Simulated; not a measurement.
Records of electronic-structure calculations.

### AgPb2, from a guessed structure to a relaxed one

It takes space group I4/mmm (No. 139, tetragonal). The conventional cell has a = 3.367 Å, b = 3.367 Å, c = 13.328 Å, α = 90.00°, β = 90.00°, γ = 90.00°. Pb has 4 Ag at 3.08 Å and 4 Pb at 3.37 Å nearest. Ag has 8 Pb at 3.08 Å and 4 Ag at 3.37 Å nearest. Farther neighbours are not listed.

```yaml
method: DFT, PBEsol, plane-wave PAW, files of the set soft_1, scalar-relativistic, no spin, cell and ions relaxed at zero pressure; PAW set soft_1
program: unnamed code
settings: cutoff 420 eV, 11×11×11 k-mesh, Fermi-Dirac occupations, smearing width 0.05 eV, PAW set soft 1
cost: 1 run, 25 s in all on 4 threads of Arm Neoverse V1, shared host (the runs of this entry)
notes: Spin-orbit coupling is left out, which can matter for elements this heavy. The runs have no spin, and magnetism wasn’t tested.
space_group_relaxed: I4/mmm
conventional_cell: a = 3.367, b = 3.367, c = 13.328 Å; α = 90.0°, β = 90.0°, γ = 90.0°
volume_per_atom: 25.18 Å³ (guess 27.94)
```

AgPb2 relaxes to I4/mmm with a = 3.367, b = 3.367 and c = 13.328 Å. The guessed volume was 11 % too large.

### A hypothetical structure for CaMn2H2

Symmetry: P-3m1, No. 164, trigonal system. The conventional cell has a = 3.677 Å, b = 3.677 Å, c = 5.124 Å, α = 90.00°, β = 90.00°, γ = 120.00°. Nearest to Mn lie 1 H at 1.58 Å. Nearest to Ca lie 6 H at 2.26 Å. Nearest to H lie 1 Mn at 1.58 Å and 3 Ca at 2.26 Å. Farther neighbours are not listed.

```yaml
method: DFT, PBE, plane-wave PAW, files of the set soft_1, scalar-relativistic, ferromagnetic start, cell and ions relaxed at zero pressure; PAW set soft_1
program: unnamed code
settings: cutoff 420 eV, 7×7×6 k-mesh, Fermi-Dirac occupations, smearing width 0.05 eV, collinear spin, PAW set soft 1, starting moments 4 4 0 0 0 μB
cost: 1 run, 33 s in all on 4 threads of Arm Neoverse V1, shared host (the runs of this entry)
notes: The program’s warnings: seeded moment not kept.
space_group_relaxed: P-3m1
conventional_cell: a = 3.677, b = 3.677, c = 5.124 Å; α = 90.0°, β = 90.0°, γ = 120.0°
volume_per_atom: 12.00 Å³ (guess 13.37)
total_moment: 0.00 μB in the cell of 5 atoms
```

CaMn2H2 relaxes to P-3m1 with a = 3.677, b = 3.677 and c = 5.124 Å. The guessed volume was 11 % too large.

[Logs are printed without paths, hosts, clocks, repeated set-up lines and the standing remarks that a program may print on its own settings, such as how far it seeks lower states.]

[Hosts, paths, dates, database ids (printed as entryN), source tags and the programs' standing remarks are cut or masked in the printed files.]
